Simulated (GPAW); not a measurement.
# Geometry or basis: what sets the conductance of a C7 chain between two Mo chains

Aim: the conductance of a C7 chain between two Mo chains after relaxation, and whether geometry, basis or functional moves it most.

Calculated with GPAW 26.7.0; GPAW LCAO, PAW setups; relaxation of the junction within the symmetry of its start, lead ends held, in the first sound run; inputs show where later runs differ.

### Step 1. Starting point

The cell holds 23 atoms: 16 Mo and 7 C. Cell: a = 9.000 Å, b = 9.000 Å, c = 44.920 Å, α = 90.0°, β = 90.0°, γ = 90.0°. Regions: left lead, 8 atoms (8 Mo); channel, 7 atoms (7 C); right lead, 8 atoms (8 Mo). Vacuum lies along a and b. The structure is stacked along c, and the current runs across the ab planes.

### Step 2. Relaxation

Transmission follows bond lengths closely, so the atoms between the held lead ends are relaxed first, within whatever symmetry the start has.

File run.py:

```python
import json
from ase import Atoms
from ase.constraints import FixAtoms
from ase.optimize import BFGS
from gpaw import GPAW, FermiDirac

device = Atoms(
    ['Mo', 'Mo', 'Mo', 'Mo', 'Mo', 'Mo', 'Mo', 'Mo', 'C', 'C', 'C', 'C', 'C', 'C', 'C', 'Mo', 'Mo', 'Mo', 'Mo', 'Mo', 'Mo', 'Mo', 'Mo'],
    positions=[
        [4.50000, 4.50000, 1.12500],
        [4.50000, 4.50000, 3.37500],
        [4.50000, 4.50000, 5.62500],
        [4.50000, 4.50000, 7.87500],
        [4.50000, 4.50000, 10.12500],
        [4.50000, 4.50000, 12.37500],
        [4.50000, 4.50000, 14.62500],
        [4.50000, 4.50000, 16.87500],
        [4.50000, 4.50000, 18.60490],
        [4.50000, 4.50000, 19.83490],
        [4.50000, 4.50000, 21.17490],
        [4.50000, 4.50000, 22.40490],
        [4.50000, 4.50000, 23.74490],
        [4.50000, 4.50000, 24.97490],
        [4.50000, 4.50000, 26.31490],
        [4.50000, 4.50000, 28.04480],
        [4.50000, 4.50000, 30.29480],
        [4.50000, 4.50000, 32.54480],
        [4.50000, 4.50000, 34.79480],
        [4.50000, 4.50000, 37.04480],
        [4.50000, 4.50000, 39.29480],
        [4.50000, 4.50000, 41.54480],
        [4.50000, 4.50000, 43.79480]],
    cell=[[9.0, 0.0, 0.0], [0.0, 9.0, 0.0], [0.0, 0.0, 44.9198]],
    pbc=True)

device.set_constraint(FixAtoms([0, 1, 2, 3, 4, 5, 6, 16, 17, 18, 19, 20, 21, 22]))
device.calc = GPAW(mode='lcao', basis='dzp', xc='PBE', h=0.18,
                   kpts={'size': (1, 1, 2), 'gamma': True},
                   symmetry={'tolerance': 1e-3, 'extra_ids': [1, 1, 1, 1, 1, 1, 1, 0, 0, 0, 0, 0, 0, 0, 0, 0, 1, 1, 1, 1, 1, 1, 1]},
                   occupations=FermiDirac(0.1), maxiter=250,
                   mixer=dict(beta=0.1, nmaxold=8, weight=100.0),
                   convergence=dict(density=0.0001), txt='relax.txt')
path = []
opt = BFGS(device, maxstep=0.15)
opt.attach(lambda: path.append((device.get_potential_energy(), device.positions.tolist(), device.get_forces().tolist())))
relaxed = bool(opt.run(fmax=0.05, steps=50))
json.dump(dict(relaxed=relaxed, path=path, positions=device.positions.tolist(), moments=device.get_magnetic_moments().tolist(),
               forces=device.get_forces(apply_constraint=False).tolist()), open('result.json', 'w'))
```

Started as:

```bash
$ OMP_NUM_THREADS=1 OPENBLAS_NUM_THREADS=1 python run.py
```

Log:

```text
Step          Energy          fmax
BFGS:    0     -144.982705        9.037423
BFGS:    1     -145.765212       10.761850
BFGS:    2     -146.759926        2.283876
BFGS:    3     -146.779947        3.619331
BFGS:    4     -146.853567        1.058686
BFGS:    5     -146.865998        0.857623
BFGS:    6     -146.876769        0.439957
BFGS:    7     -146.878145        0.348272
BFGS:    8     -146.879400        0.056388
BFGS:    9     -146.879573        0.063770
BFGS:   10     -146.877429        0.418542
BFGS:   11     -146.880563        0.115490
BFGS:   12     -146.880773        0.067723
BFGS:   13     -146.880889        0.117523
BFGS:   14     -146.881173        0.062578
BFGS:   15     -146.881114        0.034648
```

Run time: 45 min. Hardware: 1 thread of Arm Neoverse V2, shared host; peak memory 2.2 GiB.

Relaxation path:

```
step  energy less that of the first step (eV)  largest force (eV/Å)
   1                                   0.0000                9.0374
   2                                  -0.8284               10.7619
   3                                  -1.8357                2.2839
   4                                  -1.8611                3.6193
   5                                  -1.9354                1.0587
   6                                  -1.9490                0.8576
   7                                  -1.9602                0.4400
   8                                  -1.9621                0.3483
   9                                  -1.9632                0.0564
  10                                  -1.9633                0.0638
  11                                  -1.9615                0.4185
  12                                  -1.9644                0.1155
  13                                  -1.9646                0.0677
  14                                  -1.9646                0.1175
  15                                  -1.9650                0.0626
  16                                  -1.9651                0.0346
```

The atoms that moved most (Å):

```csv
atom,dx,dy,dz,length
Mo8,0.000,0.000,-0.205,0.205
Mo16,0.000,0.000,0.199,0.199
C14,0.000,0.000,0.054,0.054
C12,0.000,0.000,0.049,0.049
C10,0.000,0.000,0.044,0.044
C13,0.000,0.000,-0.011,0.011
C15,0.000,0.000,-0.007,0.007
```

The relaxation lowered the energy of the cell by 1.97 eV (energies extrapolated to zero smearing; the optimiser's log prints free energies). The largest force left on a free atom is 0.035 eV/Å.

### Step 3. Double-zeta polarised basis

Localised orbitals split the wire into layers that couple to their neighbours alone, which is what the Green's function method needs; double zeta with polarisation is the usual level for numbers.

This step: GPAW LCAO, PAW setups; Landauer transmission from Green's functions with principal layers (ASE), zero bias (GPAW 26.7.0).

File run.py:

```python
import json
import numpy as np
from ase import Atoms
from ase.transport.calculators import TransportCalculator
from gpaw import GPAW, FermiDirac
from gpaw.lcao.tools import get_lcao_hamiltonian
from scipy.linalg import eigh

# The junction with lead layers at both ends, along the third cell vector
device = Atoms(
    ['Mo', 'Mo', 'Mo', 'Mo', 'Mo', 'Mo', 'Mo', 'Mo', 'C', 'C', 'C', 'C', 'C', 'C', 'C', 'Mo', 'Mo', 'Mo', 'Mo', 'Mo', 'Mo', 'Mo', 'Mo'],
    positions=[
        [4.50000, 4.50000, 1.12500],
        [4.50000, 4.50000, 3.37500],
        [4.50000, 4.50000, 5.62500],
        [4.50000, 4.50000, 7.87500],
        [4.50000, 4.50000, 10.12500],
        [4.50000, 4.50000, 12.37500],
        [4.50000, 4.50000, 14.62500],
        [4.50000, 4.50000, 16.66976],
        [4.50000, 4.50000, 18.60087],
        [4.50000, 4.50000, 19.87929],
        [4.50000, 4.50000, 21.17387],
        [4.50000, 4.50000, 22.45366],
        [4.50000, 4.50000, 23.73343],
        [4.50000, 4.50000, 25.02886],
        [4.50000, 4.50000, 26.30787],
        [4.50000, 4.50000, 28.24429],
        [4.50000, 4.50000, 30.29480],
        [4.50000, 4.50000, 32.54480],
        [4.50000, 4.50000, 34.79480],
        [4.50000, 4.50000, 37.04480],
        [4.50000, 4.50000, 39.29480],
        [4.50000, 4.50000, 41.54480],
        [4.50000, 4.50000, 43.79480]],
    cell=[[9.0, 0.0, 0.0], [0.0, 9.0, 0.0], [0.0, 0.0, 44.9198]],
    pbc=True)

# One principal layer of the lead: the first 5 atoms of the device
lead = Atoms(
    ['Mo', 'Mo', 'Mo', 'Mo', 'Mo'],
    positions=[
        [4.50000, 4.50000, 1.12500],
        [4.50000, 4.50000, 3.37500],
        [4.50000, 4.50000, 5.62500],
        [4.50000, 4.50000, 7.87500],
        [4.50000, 4.50000, 10.12500]],
    cell=[[9.0, 0.0, 0.0], [0.0, 9.0, 0.0], [0.0, 0.0, 11.25]],
    pbc=True)

settings = dict(mode='lcao', basis='dzp', xc='PBE', h=0.2,
                occupations=FermiDirac(0.1), maxiter=250,
                mixer=dict(beta=0.1, nmaxold=8, weight=100.0),
                convergence=dict(density=0.0001))
energies = np.arange(-2, 2 + 1e-9, 0.025)
eta = 0.0001
n1, n2 = 1, 1
# k and -k transmit alike, so half of the mesh across the current serves
mesh = [(i, j) for i in range(n1) for j in range(n2) if (i, j) <= (-i % n1, -j % n2)]
weights = np.array([1 if (i, j) == (-i % n1, -j % n2) else 2 for i, j in mesh]) / (n1 * n2)


def ground_state(atoms, size, txt):
    atoms.calc = GPAW(kpts={'size': size, 'gamma': True}, symmetry={'tolerance': 1e-3}, txt=txt, **settings)
    atoms.get_potential_energy()
    return atoms.calc.get_fermi_level()


def blocks(atoms, fermi, points, nz, cells):
    """H - E_F S and S between cell 0 and the cells above it, at each point across the current."""
    kz = np.arange(nz) / nz
    calc = atoms.calc.fixed_density(kpts=[(*k, z) for k in points for z in kz], symmetry='off', txt=None)
    H, S = get_lcao_hamiltonian(calc)
    H = (H - fermi * S).reshape(len(H), len(points), nz, *S.shape[1:])
    S = S.reshape(H.shape[1:])
    phases = [np.exp(-2j * np.pi * kz * R) / nz for R in cells]
    return [(np.einsum('skzij,z->ksij', H, p), np.einsum('kzij,z->kij', S, p)) for p in phases]


def pair(a, b):
    return np.block([[a, b], [b.T.conj(), a]])


def count_channels(h, s, cells, nk=240):
    """Half the number of times that the lead's bands cross each energy, unfolded to its shortest repeat."""
    b = len(h) // cells
    bands = []
    for k in (np.arange(nk + 1) + 0.5) / nk:
        hk, sk = h[:b, :b].copy(), s[:b, :b].copy()
        for R in range(1, cells):
            phase, block = np.exp(2j * np.pi * k * R), slice(R * b, (R + 1) * b)
            hk += h[:b, block] * phase + (h[:b, block] * phase).T.conj()
            sk += s[:b, block] * phase + (s[:b, block] * phase).T.conj()
        w, u = eigh(sk)
        x = u[:, w > 1e-5] / w[w > 1e-5]**0.5  # drop near-dependent combinations
        bands.append(np.r_[eigh(x.T.conj() @ hk @ x, eigvals_only=True), [1e9] * (w <= 1e-5).sum()])
    below = np.array(bands)[:, :, None] < energies
    return (below[1:] != below[:-1]).sum((0, 1)) / 2


fermi_lead = ground_state(lead, (1, 1, 10), 'lead.txt')
fermi_device = ground_state(device, (1, 1, 2), 'device.txt')
T, channels, eigen, tail, misfit, shifts = [], [], [], 0.0, 0.0, []
for first in range(0, len(mesh), 210):
    points = [(i / n1, j / n2) for i, j in mesh[first:first + 210]]
    (H0k, S0k), (H1k, S1k), (H2k, _) = blocks(lead, fermi_lead, points, 5, range(3))
    [(Hk, Sk)] = blocks(device, fermi_device, points, 2, [0])
    tail = max(tail, abs(H2k).max())
    for H0, S0, H1, S1, H, S in zip(H0k, S0k, H1k, S1k, Hk, Sk):
        n = len(S0)
        # Shift the lead onto the potential of the device's first layer
        shift = ((H[:, 0, 0] - H0[:, 0, 0]) / S0[0, 0]).real.mean()
        shifts.append(shift)
        misfit = max(misfit, abs(H[:, :n, :n] - H0 - shift * S0).max())
        Tk, Ck, Ek = [], [], []
        for s in range(len(H)):
            t = s % len(H0)  # a lead without moments serves both spins
            h1, s1 = pair(H0[t] + shift * S0, H1[t] + shift * S1), pair(S0, S1)
            leads = dict(h1=h1, s1=s1, energies=energies, eta=eta, eta1=eta, eta2=eta)
            calc = TransportCalculator(h=H[s], s=S, eigenchannels=3, **leads)
            Tk.append(calc.get_transmission())
            Ek.append(np.sort(calc.eigenchannels_ne, axis=0)[::-1])
            Ck.append(count_channels(h1, s1, 10))
        T.append(Tk)
        channels.append(Ck)
        eigen.append(Ek)
T, channels = np.array(T), np.array(channels)
mean, open_channels = np.einsum('kse,k->se', T, weights), np.einsum('kse,k->se', channels, weights)

print(f'basis functions: device {len(S)}, principal layer {n}')
print(f'Fermi level: lead {fermi_lead:.4f} eV, device {fermi_device:.4f} eV; lead shifted by {np.mean(shifts):.4f} eV')
print(f'largest coupling past the next layer {tail:.2e} eV, largest misfit of the first layer {misfit:.3f} eV')
print('  E-E_F (eV)   ' + 'T (one spin)  channels')
for e, t, c in zip(energies, mean.T, open_channels.T):
    print(f'{e:10.3f}  ', *[f'{x:11.4e}' for x in t], *[f'{x:9.4f}' for x in c])

kT = 8.617333e-5 * 300
fine = np.linspace(energies[0], energies[-1], 4001)
both = np.exp(np.interp(fine, energies, np.log(np.maximum(mean.sum(0) * 2 / len(mean), 1e-30))))
fermi = lambda mu: 1 / (1 + np.exp(np.clip((fine - mu) / kT, -200, 200)))
slope = fermi(0) * (1 - fermi(0)) / kT
G = np.trapezoid(both * slope, fine) / 2
seebeck = -np.trapezoid(both * slope * fine, fine) / (2 * G * 300) * 1e6
print(f'conductance at 300 K: {G:.5g} G0 a cell; thermopower {seebeck:.4g} uV/K')
bias = [0.1, 0.2, 0.5, 1.0, 1.5, 2.0]
current = [38.74 * np.trapezoid(both * (fermi(V / 2) - fermi(-V / 2)), fine) for V in bias]
for V, I in zip(bias, current):
    print(f'current from the zero-bias T(E) at {V} V: {I:.5g} uA')
zero = abs(energies).argmin()
json.dump(dict(energies=energies.tolist(), T=mean.tolist(), channels=open_channels.tolist(), G=G, seebeck=seebeck,
               bias=bias, current=current, tail=tail, misfit=misfit, shift=np.mean(shifts), n_device=len(S), n_lead=n,
               fermi=[fermi_lead, fermi_device], energy=device.get_potential_energy(),
               moments=device.get_magnetic_moments().tolist(), mesh=mesh, weights=weights.tolist(),
               T_k=T[:, :, zero].tolist(), eigen=np.array(eigen[0]).tolist()), open('result.json', 'w'))
```

Log:

```text
basis functions: device 555, principal layer 145
Fermi level: lead -2.7421 eV, device -3.0270 eV; lead shifted by -0.0246 eV
largest coupling past the next layer 2.80e-05 eV, largest misfit of the first layer 0.161 eV
  E-E_F (eV)   T (one spin)  [channel counts left out]
    -2.000    1.6965e+00
    -1.975    1.5892e+00
    -1.950    1.4786e+00
    -1.925    1.3691e+00
    -1.900    1.2638e+00
    -1.875    1.1647e+00
    -1.850    1.0731e+00
    -1.825    9.8938e-01
    -1.800    9.1370e-01
    -1.775    8.4577e-01
    -1.750    7.8508e-01
    -1.725    7.3417e-01
    -1.700    6.8368e-01
    -1.675    6.4145e-01
    -1.650    6.0427e-01
    -1.625    5.7157e-01
[...]
1.825    4.4752e-01
     1.850    3.6571e-01
     1.875    2.8212e-01
     1.900    2.0258e-01
     1.925    1.3139e-01
     1.950    6.8249e-02
     1.975    6.4019e-06
     2.000    2.3111e-06
conductance at 300 K: 1.9652 G0 a cell; thermopower 2.164 uV/K
current from the zero-bias T(E) at 0.1 V: 15.177 uA
current from the zero-bias T(E) at 0.2 V: 30.063 uA
current from the zero-bias T(E) at 0.5 V: 70.737 uA
current from the zero-bias T(E) at 1.0 V: 121.01 uA
current from the zero-bias T(E) at 1.5 V: 154.53 uA
current from the zero-bias T(E) at 2.0 V: 179.27 uA
```

It took 5.8 min on 1 thread; peak memory 1.7 GiB.

Numbers from this step:

| Quantity | Value |
| --- | --- |
| conductance | 1.965 G₀ |
| largest coupling past the next principal layer | 2.80e-5 eV |
| largest misfit of the first principal layer | 0.1610 eV |
| shift that aligns the lead | -0.02459 eV |
| basis functions of the junction | 555 |
| basis functions of a principal layer | 145 |
| transmission at the Fermi level (one spin) | 1.983 |

One spin. Transmission, zone mean against energy, zero at the Fermi level:

energy (eV), transmission, zone mean and a bar:
```
   -2.000       1.70 ##########################
   -1.900       1.26 ###################
   -1.800       0.91 ##############
   -1.700       0.68 ##########
   -1.600       0.54 ########
   -1.500       0.46 #######
   -1.400       0.42 ######
   -1.300       0.40 ######
   -1.200       0.40 ######
   -1.100       0.43 ######
   -1.000       0.47 #######
   -0.900       0.53 ########
   -0.800       0.61 #########
   -0.700       0.72 ###########
   -0.600       0.87 #############
   -0.500       1.05 ################
   -0.400       1.28 ###################
   -0.300       1.54 #######################
   -0.200       1.79 ###########################
   -0.100       1.96 ##############################
   -0.050       1.99 ##############################
    0.000       1.98 ##############################
    0.100       1.85 ############################
    0.200       1.62 ########################
    0.300       1.39 #####################
    0.400       1.19 ##################
    0.500       1.03 ###############
    0.600       0.90 ##############
    0.700       0.82 ############
    0.800       0.75 ###########
    0.900       0.71 ###########
    1.000       0.67 ##########
    1.100       0.66 ##########
    1.200       0.65 ##########
    1.300       0.66 ##########
    1.400       0.68 ##########
    1.500       0.71 ###########
    1.600       0.73 ###########
    1.700       0.70 ###########
    1.800       0.52 ########
    1.900       0.20 ###
    2.000       0.00
```

Not self-consistent under bias; the bias window is split evenly. Current through one cell, from the zero-bias transmission against bias:

| bias (V) | current through one cell, from the zero-bias transmission (μA) |
| --- | --- |
| 0.100 | 15.2 |
| 0.200 | 30.1 |
| 0.500 | 70.7 |
| 1.000 | 121 |
| 1.500 | 155 |
| 2.000 | 179 |

Table of transmission of the three most open eigenchannels by energy, zero at the Fermi level:

| energy (eV) | channel 1 | channel 2 | channel 3 |
| --- | --- | --- | --- |
| -2.000 | 0.848 | 0.848 | 9.8e-6 |
| -1.800 | 0.457 | 0.457 | 8.7e-6 |
| -1.600 | 0.271 | 0.271 | 1.4e-6 |
| -1.400 | 0.208 | 0.208 | 3.2e-6 |
| -1.200 | 0.202 | 0.202 | 2.0e-6 |
| -1.000 | 0.234 | 0.234 | 1.8e-6 |
| -0.800 | 0.306 | 0.306 | 1.7e-6 |
| -0.600 | 0.433 | 0.433 | 1.6e-6 |
| -0.400 | 0.638 | 0.638 | 1.5e-6 |
| -0.200 | 0.894 | 0.894 | 1.5e-6 |
| 0.000 | 0.992 | 0.992 | 1.4e-6 |
| 0.200 | 0.812 | 0.812 | 1.4e-6 |
| 0.400 | 0.593 | 0.593 | 1.4e-6 |
| 0.600 | 0.452 | 0.452 | 1.4e-6 |
| 0.800 | 0.375 | 0.375 | 1.4e-6 |
| 1.000 | 0.337 | 0.337 | 1.5e-6 |
| 1.200 | 0.325 | 0.325 | 1.6e-6 |
| 1.400 | 0.338 | 0.338 | 1.7e-6 |
| 1.600 | 0.365 | 0.365 | 1.8e-6 |
| 1.800 | 0.261 | 0.261 | 2.0e-6 |
| 2.000 | 2.1e-6 | 8.7e-8 | 8.7e-8 |

Couplings past the next layer reach 2.8e-5 eV, small enough to drop; the matrix elements of the cell's first layer differ from the bulk lead's by up to 0.16 eV. That layer keeps its own values in the calculation, and only beyond it is the lead taken as perfect. The Fermi levels of lead and junction count from different zeros of potential, one for each periodic cell; with both set to zero, the small remaining shift is what aligns them. By hand: G = 1.965 × 77.48 μS = 152 μS, a resistance of 6.57 kΩ; at 0.1 V a linear junction would pass 15.2 μA, and the integral over the bias window gives 15.2 μA.

(Continued in part 2 of 3.)

[Logs are printed without paths, hosts, clocks, repeated set-up lines and the standing remarks that a program may print on its own settings, such as how far it seeks lower states.]

[Hosts, paths, dates, database ids (printed as entryN), source tags and the programs' standing remarks are cut or masked in the printed files.]
